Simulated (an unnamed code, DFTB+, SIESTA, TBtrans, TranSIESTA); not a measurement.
# thiophenedithiolate between two C chains: electron transport, part 6 of 7

Which level of theory is enough for the transmission of thiophenedithiolate between two C chains? The current runs along the third cell vector; the first and last atoms are layers of the leads.

SIESTA 5.4.2, TranSIESTA 5.4.2, TBtrans 5.4.2, the unnamed code and DFTB+ 25.1 with libNEGF; PBE, numerical atomic orbitals (DZP), PseudoDojo norm-conserving files converted to PSML; other levels are named step by step (the session's first sound run).

So far, conductance (G₀): step 4 (transmission at zero bias, case PBE, DZP) 0.372; step 14 (case basis SZ) 0.284. Also open channels of the lead: step 4 2.00; step 14 2.00.

### 15. The source contact, case DFTB, mio

This step: DFTB with the mio-1-1 Slater-Koster set, self-consistent charges, non-equilibrium Green functions with a Poisson solver (DFTB+ 25.1 with libNEGF).

Changed here: DFTB, mio. A cheaper Hamiltonian on the same geometry shows what the approximation costs. DFTB+ wants the junction with two more principal layers on either side as contacts, as in geo.gen. Each contact's Hamiltonian, charges and Fermi level come from a bulk run of its two layers; for a wire the k-points stand on the first axis by the program's rule. The drain runs alike.

dftb_in.hsd

```
Geometry = GenFormat {
  <<< "geo.gen"
}
Transport {
  Device {
    AtomRange = 1 25
    FirstLayerAtoms = 1 7 20
  }
  Contact {
    Id = "source"
    AtomRange = 26 37
  }
  Contact {
    Id = "drain"
    AtomRange = 38 49
  }
  Task = ContactHamiltonian {
    ContactId = "source"
  }
}
Hamiltonian = DFTB {
  SCC = Yes
  SccTolerance = 1e-05
  MaxSccIterations = 250
  Mixer = Broyden {
    MixingParameter = 0.05
  }
  SlaterKosterFiles = Type2FileNames {
    Prefix = "skf/"
    Separator = "-"
    Suffix = ".skf"
  }
  MaxAngularMomentum {
    C = "p"
    S = "d"
    H = "s"
  }
  TruncateSKRange = {
    SKMaxDistance [Angstrom] = 5.76
    HardCutoff = Yes
  }
  Filling = Fermi {
    Temperature [K] = 300
  }
  KPointsAndWeights = SupercellFolding {
    24 0 0
    0 1 0
    0 0 1
    0.5 0.0 0.0
  }
}
ParserOptions {
  ParserVersion = 14
}
```

geo.gen

```
49 C
  C S H
   1 1     7.372760     4.500000     0.640000
   2 1     7.372760     4.500000     1.920000
   3 1     7.372760     4.500000     3.200000
   4 1     7.372760     4.500000     4.480000
   5 1     7.372760     4.500000     5.760000
   6 1     7.372760     4.500000     7.040000
   7 1     7.372760     4.500000     8.320000
   8 1     7.372760     4.500000     9.600000
   9 2     8.901870     4.500001    10.451072
  10 3    11.495519     4.499997    12.056168
  11 1     9.323387     4.500001    12.151021
  12 1    10.600326     4.500001    12.666577
  13 2     8.139095     4.499997    13.380428
  14 1    10.600328     4.499999    14.094275
  15 1     9.323388     4.499999    14.609833
  16 3    11.495521     4.499998    14.704684
  17 2     8.901871     4.499996    16.309783
  18 1     7.372760     4.500000    17.160853
  19 1     7.372760     4.500000    18.440853
  20 1     7.372760     4.500000    19.720853
  21 1     7.372760     4.500000    21.000853
  22 1     7.372760     4.500000    22.280853
  23 1     7.372760     4.500000    23.560853
  24 1     7.372760     4.500000    24.840853
  25 1     7.372760     4.500000    26.120853
  26 1     7.372760     4.500000    -7.040000
  27 1     7.372760     4.500000    -5.760000
  28 1     7.372760     4.500000    -4.480000
  29 1     7.372760     4.500000    -3.200000
  30 1     7.372760     4.500000    -1.920000
  31 1     7.372760     4.500000    -0.640000
  32 1     7.372760     4.500000   -14.720000
  33 1     7.372760     4.500000   -13.440000
  34 1     7.372760     4.500000   -12.160000
  35 1     7.372760     4.500000   -10.880000
  36 1     7.372760     4.500000    -9.600000
  37 1     7.372760     4.500000    -8.320000
  38 1     7.372760     4.500000    27.400853
  39 1     7.372760     4.500000    28.680853
  40 1     7.372760     4.500000    29.960853
  41 1     7.372760     4.500000    31.240853
  42 1     7.372760     4.500000    32.520853
  43 1     7.372760     4.500000    33.800853
  44 1     7.372760     4.500000    35.080853
  45 1     7.372760     4.500000    36.360853
  46 1     7.372760     4.500000    37.640853
  47 1     7.372760     4.500000    38.920853
  48 1     7.372760     4.500000    40.200853
  49 1     7.372760     4.500000    41.480853
```

On the command line:

```
> OMP_NUM_THREADS=2 dftb+ > mio11.source.out
```

The program printed:

```text
|  DFTB+ development version (commit: a23bfb2)
[...]
WARNING!
-> Artificially truncating the SK table, this is normally a bad idea!
[...]
WARNING!
-> Dipole printed for extended system : value printed is not well defined
[...]
Mode:                        Static calculation
Self consistent charges:     Yes
SCC-tolerance:                 0.100000E-04
Max. scc iterations:                    250
[...]
Electronic solver:           Relatively robust
Mixer:                       Broyden mixer
[...]
Included shells:             C:  s, p
                             S:  s, p, d
                             H:  s
[...]
***  Geometry step: 0
 iSCC Total electronic   Diff electronic      SCC error
[...]
1   -0.21738390E+02    0.00000000E+00    0.13322676E-13
Total Energy:                      -20.2736049057 H         -551.6729 eV
Extrapolated to 0K:                -20.2736692847 H         -551.6746 eV
Total Mermin free energy:          -20.2737336637 H         -551.6764 eV
[...]
shiftcont_source.bin written to file
```

Numbers from this step:

```yaml
fermi_energy: -4.966 eV
```

### 16. Transmission at zero bias, case DFTB, mio

Changed here: DFTB, mio. A cheaper Hamiltonian on the same geometry shows what the approximation costs. The hoppings are cut so that a layer touches its neighbours alone. The energy range is centred on the contact run's Fermi level.

Changes to dftb_in.hsd since step 15:

```diff
@@ -11,2 +11,4 @@
     AtomRange = 26 37
+    Potential [eV] = 0
+    Temperature [K] = 300
   }
@@ -15,6 +17,6 @@
     AtomRange = 38 49
+    Potential [eV] = 0
+    Temperature [K] = 300
   }
-  Task = ContactHamiltonian {
-    ContactId = "source"
-  }
+  Task = UploadContacts {}
 }
@@ -44,7 +46,25 @@
   }
-  KPointsAndWeights = SupercellFolding {
-    24 0 0
-    0 1 0
-    0 0 1
-    0.5 0.0 0.0
+  Electrostatics = Poisson {
+    PoissonBox [Angstrom] = 18.12 14.00 26.76
+    MinimalGrid [Angstrom] = 0.5 0.5 0.5
+    PoissonAccuracy = 1e-6
+    SavePotential = Yes
+  }
+  Solver = GreensFunction {
+    Delta = 1e-05
+    ContourPoints = 20 20
+    LowestEnergy [eV] = -40.0
+    RealAxisStep [eV] = 0.02
+    EnclosedPoles = 3
+  }
+}
+Analysis {
+  TunnelingAndDos {
+    EnergyRange [eV] = -6.9659 -2.9659
+    EnergyStep [eV] = 0.025
+    Delta = 1e-05
+    Region {
+      Atoms = 7:19
+      Label = "channel"
+    }
   }
```

geo.gen is that of step 15.

On the command line:

```
> OMP_NUM_THREADS=2 dftb+ > mio11.v0.out
```

The program printed:

```text
|  DFTB+ development version (commit: a23bfb2)
[...]
WARNING!
-> Missing Fermi level - required to be set in solver block or read from a contact shift file
[...]
WARNING!
-> Missing Fermi level - required to be set in solver block or read from a contact shift file
[...]
WARNING!
-> Artificially truncating the SK table, this is normally a bad idea!
[...]
(negf_init) CONTACT INFO #1 "source"
[...]
Potential (with built-in):          0.0000000000 H            0.0000 eV
[...]
iSCC Total electronic   Diff electronic      SCC error
   14   -0.44117749E+02   -0.44011285E-04    0.21753277E-04
[...]
Number of cycles executed =  2/ 60
[...]
iSCC Total electronic   Diff electronic      SCC error
   15   -0.44117735E+02    0.12273406E-04    0.12330016E-04
[...]
Number of cycles executed =  3/ 60
[...]
iSCC Total electronic   Diff electronic      SCC error
[...]
16   -0.44117733E+02    0.13069673E-04    0.50804099E-05
[...]
Total Energy:                      -41.9039790477 H        -1140.2653 eV
[...]
CALCULATION OF COHERENT TRANSMISSION: 161 points  parallelized on 1 processes
  contacts:   1  2 current:    0.00000E+00 A
```

One spin. Transmission against energy, zero at the Fermi level:

| energy (eV) | transmission |
| --- | --- |
| -2.000 | 1.03 |
| -1.900 | 1.07 |
| -1.800 | 1.08 |
| -1.750 | 1.08 |
| -1.700 | 1.08 |
| -1.600 | 1.07 |
| -1.500 | 1.06 |
| -1.400 | 1.05 |
| -1.300 | 1.04 |
| -1.200 | 1.03 |
| -1.100 | 1.02 |
| -1.000 | 0.993 |
| -0.900 | 0.952 |
| -0.800 | 0.892 |
| -0.700 | 0.814 |
| -0.600 | 0.722 |
| -0.500 | 0.625 |
| -0.400 | 0.532 |
| -0.300 | 0.448 |
| -0.200 | 0.377 |
| -0.100 | 0.318 |
| 0.000 | 0.270 |
| 0.100 | 0.232 |
| 0.200 | 0.201 |
| 0.300 | 0.177 |
| 0.400 | 0.159 |
| 0.500 | 0.144 |
| 0.600 | 0.133 |
| 0.700 | 0.125 |
| 0.800 | 0.119 |
| 0.900 | 0.116 |
| 1.000 | 0.116 |
| 1.100 | 0.118 |
| 1.200 | 0.122 |
| 1.300 | 0.131 |
| 1.400 | 0.145 |
| 1.500 | 0.166 |
| 1.600 | 0.200 |
| 1.700 | 0.255 |
| 1.800 | 0.348 |
| 1.900 | 0.514 |
| 2.000 | 0.785 |

The conductance is 0.271 G0, 27 % under that of the case PBE, DZP. The thermopower is positive, since T(E) falls through the Fermi level.

### 17. Transmission and current under bias, case DFTB, mio, bias 0.3 V

Changes to dftb_in.hsd since step 16:

```diff
@@ -11,3 +11,3 @@
     AtomRange = 26 37
-    Potential [eV] = 0
+    Potential [eV] = -0.15
     Temperature [K] = 300
@@ -17,3 +17,3 @@
     AtomRange = 38 49
-    Potential [eV] = 0
+    Potential [eV] = 0.15
     Temperature [K] = 300
@@ -59,2 +59,3 @@
   }
+  ReadInitialCharges = Yes
 }
```

geo.gen is that of step 16.

On the command line:

```
> OMP_NUM_THREADS=2 dftb+ > mio11.v0.3.out
```

The program printed:

```text
|  DFTB+ development version (commit: a23bfb2)
[...]
WARNING!
-> Missing Fermi level - required to be set in solver block or read from a contact shift file
[...]
WARNING!
-> Missing Fermi level - required to be set in solver block or read from a contact shift file
[...]
WARNING!
-> Artificially truncating the SK table, this is normally a bad idea!
[...]
(negf_init) CONTACT INFO #1 "source"
[...]
Potential (with built-in):         -0.0055123987 H           -0.1500 eV
[...]
iSCC Total electronic   Diff electronic      SCC error
   10   -0.44117013E+02   -0.30399777E-04    0.36733603E-04
[...]
Number of cycles executed =  3/ 60
[...]
iSCC Total electronic   Diff electronic      SCC error
   11   -0.44117002E+02   -0.12651474E-04    0.15245629E-04
[...]
Number of cycles executed =  3/ 60
[...]
iSCC Total electronic   Diff electronic      SCC error
[...]
12   -0.44117001E+02    0.10628611E-04    0.81693746E-05
[...]
Total Energy:                      -41.9032470310 H        -1140.2454 eV
[...]
CALCULATION OF COHERENT TRANSMISSION: 161 points  parallelized on 1 processes
  contacts:   1  2 current:   -6.34535E-06 A
```

One spin; bias 0.3 V. Table of transmission by energy, zero at the mean Fermi level:

| energy (eV) | transmission |
| --- | --- |
| -2.000 | 1.03 |
| -1.800 | 1.08 |
| -1.750 | 1.08 |
| -1.600 | 1.07 |
| -1.400 | 1.05 |
| -1.200 | 1.03 |
| -1.000 | 0.987 |
| -0.800 | 0.887 |
| -0.600 | 0.717 |
| -0.400 | 0.528 |
| -0.200 | 0.374 |
| 0.000 | 0.268 |
| 0.200 | 0.200 |
| 0.400 | 0.158 |
| 0.600 | 0.133 |
| 0.800 | 0.119 |
| 1.000 | 0.116 |
| 1.200 | 0.123 |
| 1.400 | 0.146 |
| 1.600 | 0.203 |
| 1.800 | 0.354 |
| 2.000 | 0.798 |

The current is 6.35 μA for both spins, so I/V is 0.273 G0. In DFTB+ a contact's Potential is electrostatic, so its electron level is E_F less that, and the printed current has the other sign. By hand: Landauer's sum over the window from -0.15 to 0.15 eV: T at five even points is 0.344, 0.303, 0.268, 0.239, 0.214, Simpson's rule gives a mean of 0.272, and I ≈ 77.48 µS × 0.272 × 0.3 V = 6.32 μA, with sharp Fermi edges.

### 18. Transmission and current under bias, case DFTB, mio, bias 0.6 V

Changes to dftb_in.hsd since step 17:

```diff
@@ -11,3 +11,3 @@
     AtomRange = 26 37
-    Potential [eV] = -0.15
+    Potential [eV] = -0.3
     Temperature [K] = 300
@@ -17,3 +17,3 @@
     AtomRange = 38 49
-    Potential [eV] = 0.15
+    Potential [eV] = 0.3
     Temperature [K] = 300
```

geo.gen is that of step 17.

On the command line:

```
> OMP_NUM_THREADS=2 dftb+ > mio11.v0.6.out
```

The program printed:

```text
|  DFTB+ development version (commit: a23bfb2)
[...]
WARNING!
-> Missing Fermi level - required to be set in solver block or read from a contact shift file
[...]
WARNING!
-> Missing Fermi level - required to be set in solver block or read from a contact shift file
[...]
WARNING!
-> Artificially truncating the SK table, this is normally a bad idea!
[...]
(negf_init) CONTACT INFO #1 "source"
[...]
Potential (with built-in):         -0.0110247974 H           -0.3000 eV
[...]
iSCC Total electronic   Diff electronic      SCC error
   11   -0.44114779E+02   -0.19062268E-04    0.20592635E-04
[...]
Number of cycles executed =  2/ 60
[...]
iSCC Total electronic   Diff electronic      SCC error
   12   -0.44114776E+02    0.12104054E-04    0.16005655E-04
[...]
Number of cycles executed =  3/ 60
[...]
iSCC Total electronic   Diff electronic      SCC error
[...]
13   -0.44114777E+02    0.31033564E-05    0.54158054E-05
[...]
Total Energy:                      -41.9010231171 H        -1140.1849 eV
[...]
CALCULATION OF COHERENT TRANSMISSION: 161 points  parallelized on 1 processes
  contacts:   1  2 current:   -1.29518E-05 A
```

One spin; bias 0.6 V. The transmission by energy, zero at the mean Fermi level:

| energy (eV) | transmission |
| --- | --- |
| -2.000 | 1.03 |
| -1.800 | 1.07 |
| -1.775 | 1.07 |
| -1.600 | 1.06 |
| -1.400 | 1.04 |
| -1.200 | 1.01 |
| -1.000 | 0.970 |
| -0.800 | 0.870 |
| -0.600 | 0.703 |
| -0.400 | 0.518 |
| -0.200 | 0.367 |
| 0.000 | 0.264 |
| 0.200 | 0.197 |
| 0.400 | 0.156 |
| 0.600 | 0.132 |
| 0.800 | 0.119 |
| 1.000 | 0.117 |
| 1.200 | 0.125 |
| 1.400 | 0.149 |
| 1.600 | 0.209 |
| 1.800 | 0.372 |
| 2.000 | 0.836 |

The current is 13.0 μA for both spins, so I/V is 0.279 G0.

### 19. Transmission and current under bias, case DFTB, mio, bias 0.9 V

Changes to dftb_in.hsd since step 18:

```diff
@@ -11,3 +11,3 @@
     AtomRange = 26 37
-    Potential [eV] = -0.3
+    Potential [eV] = -0.45
     Temperature [K] = 300
@@ -17,3 +17,3 @@
     AtomRange = 38 49
-    Potential [eV] = 0.3
+    Potential [eV] = 0.45
     Temperature [K] = 300
```

geo.gen is that of step 18.

On the command line:

```
> OMP_NUM_THREADS=2 dftb+ > mio11.v0.9.out
```

The program printed:

```text
|  DFTB+ development version (commit: a23bfb2)
[...]
WARNING!
-> Missing Fermi level - required to be set in solver block or read from a contact shift file
[...]
WARNING!
-> Missing Fermi level - required to be set in solver block or read from a contact shift file
[...]
WARNING!
-> Artificially truncating the SK table, this is normally a bad idea!
[...]
(negf_init) CONTACT INFO #1 "source"
[...]
Potential (with built-in):         -0.0165371960 H           -0.4500 eV
[...]
iSCC Total electronic   Diff electronic      SCC error
   11   -0.44110961E+02   -0.12944307E-04    0.21003855E-04
[...]
Number of cycles executed =  2/ 60
[...]
iSCC Total electronic   Diff electronic      SCC error
   12   -0.44110957E+02    0.11363774E-04    0.18256289E-04
[...]
Number of cycles executed =  3/ 60
[...]
iSCC Total electronic   Diff electronic      SCC error
[...]
13   -0.44110956E+02    0.31736802E-05    0.65122377E-05
[...]
Total Energy:                      -41.8972019551 H        -1140.0809 eV
[...]
CALCULATION OF COHERENT TRANSMISSION: 161 points  parallelized on 1 processes
  contacts:   1  2 current:   -2.00553E-05 A
```

One spin; bias 0.9 V. Transmission against energy, zero at the mean Fermi level:

energy (eV), transmission and a bar from the least value:
```
   -2.000       1.03 #############################
   -1.900       1.06 ##############################
   -1.825       1.07 ##############################
   -1.800       1.07 ##############################
   -1.700       1.06 ##############################
   -1.600       1.05 #############################
   -1.500       1.03 #############################
   -1.400       1.02 ############################
   -1.300       1.00 ############################
   -1.200       0.99 ############################
   -1.100       0.97 ###########################
   -1.000       0.94 ##########################
   -0.900       0.90 #########################
   -0.800       0.84 #######################
   -0.700       0.77 #####################
   -0.600       0.68 ##################
   -0.500       0.59 ###############
   -0.400       0.50 ############
   -0.300       0.42 ##########
   -0.200       0.36 ########
   -0.100       0.30 ######
    0.000       0.26 ####
    0.100       0.22 ###
    0.200       0.19 ##
    0.300       0.17 ##
    0.400       0.15 #
    0.500       0.14 #
    0.600       0.13 
    0.700       0.12 
    0.800       0.12 
    0.900       0.12 
    1.000       0.12 
    1.100       0.12 
    1.200       0.13 
    1.300       0.14 #
    1.400       0.15 #
    1.500       0.18 ##
    1.600       0.22 ###
    1.700       0.29 #####
    1.800       0.40 #########
    1.900       0.60 ###############
    2.000       0.89 ########################
```

The current is 20.1 μA for both spins, so I/V is 0.288 G0.

### 20. The I-V curve, case DFTB, mio

Self-consistent under bias. Table of current through one cell, both spins by bias:

| bias (V) | current through one cell, both spins (μA) |
| --- | --- |
| 0.000 | 0 |
| 0.300 | 6.35 |
| 0.600 | 13.0 |
| 0.900 | 20.1 |

### 21. The junction as a periodic cell, case GFN1-xTB

This step: GFN1-xTB Hamiltonian of the periodic cell between leads' self-energies (DFTB+ 25.1).

Changed here: GFN1-xTB. A cheaper Hamiltonian on the same geometry shows what the approximation costs. The periodic cell gives self-consistent charges, from which the Hamiltonian is then written out; one principal layer of the lead was run in the same way.

dftb_in.hsd

```
Geometry = GenFormat {
  <<< "geo.gen"
}
Hamiltonian = xTB {
  Method = "GFN1-xTB"
  SccTolerance = 1e-06
  MaxSccIterations = 300
  Mixer = Broyden {
    MixingParameter = 0.1
  }
  Filling = Fermi {
    Temperature [K] = 300
  }
  KPointsAndWeights = SupercellFolding {
    1 0 0
    0 1 0
    0 0 2
    0.0 0.0 0.0
  }
}
Options {
  WriteChargesAsText = Yes
}
Analysis {
  MullikenAnalysis = Yes
  PrintForces = Yes
}
ParserOptions {
  ParserVersion = 14
}
```

geo.gen

```
25 S
  C S H
   1 1     7.372760     4.500000     0.640000
   2 1     7.372760     4.500000     1.920000
   3 1     7.372760     4.500000     3.200000
   4 1     7.372760     4.500000     4.480000
   5 1     7.372760     4.500000     5.760000
   6 1     7.372760     4.500000     7.040000
   7 1     7.372760     4.500000     8.320000
   8 1     7.372760     4.500000     9.600000
   9 2     8.901870     4.500001    10.451072
  10 3    11.495519     4.499997    12.056168
  11 1     9.323387     4.500001    12.151021
  12 1    10.600326     4.500001    12.666577
  13 2     8.139095     4.499997    13.380428
  14 1    10.600328     4.499999    14.094275
  15 1     9.323388     4.499999    14.609833
  16 3    11.495521     4.499998    14.704684
  17 2     8.901871     4.499996    16.309783
  18 1     7.372760     4.500000    17.160853
  19 1     7.372760     4.500000    18.440853
  20 1     7.372760     4.500000    19.720853
  21 1     7.372760     4.500000    21.000853
  22 1     7.372760     4.500000    22.280853
  23 1     7.372760     4.500000    23.560853
  24 1     7.372760     4.500000    24.840853
  25 1     7.372760     4.500000    26.120853
  0.0 0.0 0.0
  14.745521 0.000000 0.000000
  0.000000 9.000000 0.000000
  0.000000 0.000000 26.760853
```

On the command line:

```
> OMP_NUM_THREADS=2 dftb+ > dftb.out
```

The program printed:

```text
|  DFTB+ development version (commit: a23bfb2)
[...]
WARNING!
-> Dipole printed for extended system : value printed is not well defined
[...]
Mode:                        Static calculation
Self consistent charges:     Yes
SCC-tolerance:                 0.100000E-05
Max. scc iterations:                    300
[...]
Electronic solver:           Relatively robust
Mixer:                       Broyden mixer
[...]
-> parametrization:          GFN1-xTB
-> repulsion:                Yes
-> dispersion:               Yes
-> halogen bonding:          Yes
-> electrostatics:           Yes
   -> isotropic:             Yes
   -> anisotropic:           No
   -> third-order:           Yes
[...]
Included shells:             C:  s, p
                             S:  s, p, d
                             H:  s, s2
[...]
***  Geometry step: 0
 iSCC Total electronic   Diff electronic      SCC error
    1   -0.55003422E+02    0.00000000E+00    0.10818973E+01
    2   -0.55020277E+02   -0.55003422E+02    0.95777361E+00
    3   -0.54960708E+02   -0.16854704E-01    0.50767193E+00
    4   -0.55032928E+02    0.59568660E-01    0.42670476E-01
    5   -0.55033285E+02   -0.72220425E-01    0.14669084E-01
    6   -0.55033416E+02   -0.35615506E-03    0.52635702E-02
    7   -0.55033433E+02   -0.13187356E-03    0.25486663E-02
    8   -0.55033435E+02   -0.16294813E-04    0.12478103E-02
    9   -0.55033435E+02   -0.23396061E-05    0.49350016E-03
   10   -0.55033436E+02   -0.37888332E-06    0.27805703E-03
   11   -0.55033435E+02   -0.11005185E-06    0.16495412E-03
   12   -0.55033435E+02    0.14228898E-06    0.90846929E-04
   13   -0.55033435E+02   -0.23922993E-07    0.88236349E-04
   14   -0.55033435E+02   -0.21226612E-08    0.11053725E-04
   15   -0.55033435E+02   -0.20459858E-07    0.46560571E-05
[...]
16   -0.55033435E+02   -0.85792351E-09    0.65241436E-06
Total Energy:                      -53.8647606979 H        -1465.7347 eV
Extrapolated to 0K:                -53.8647988866 H        -1465.7358 eV
Total Mermin free energy:          -53.8648370752 H        -1465.7368 eV
```

Numbers from this step:

```yaml
fermi_energy: -9.934 eV
```

[end of part 6 of 7]

[Logs are printed without paths, hosts, clocks, repeated set-up lines and the standing remarks that a program may print on its own settings, such as how far it seeks lower states.]

[Hosts, paths, dates, database ids (printed as entryN), source tags and the programs' standing remarks are cut or masked in the printed files.]

[The hand estimate by Mott's formula is printed only where it lies within 25 % of the full integral.]
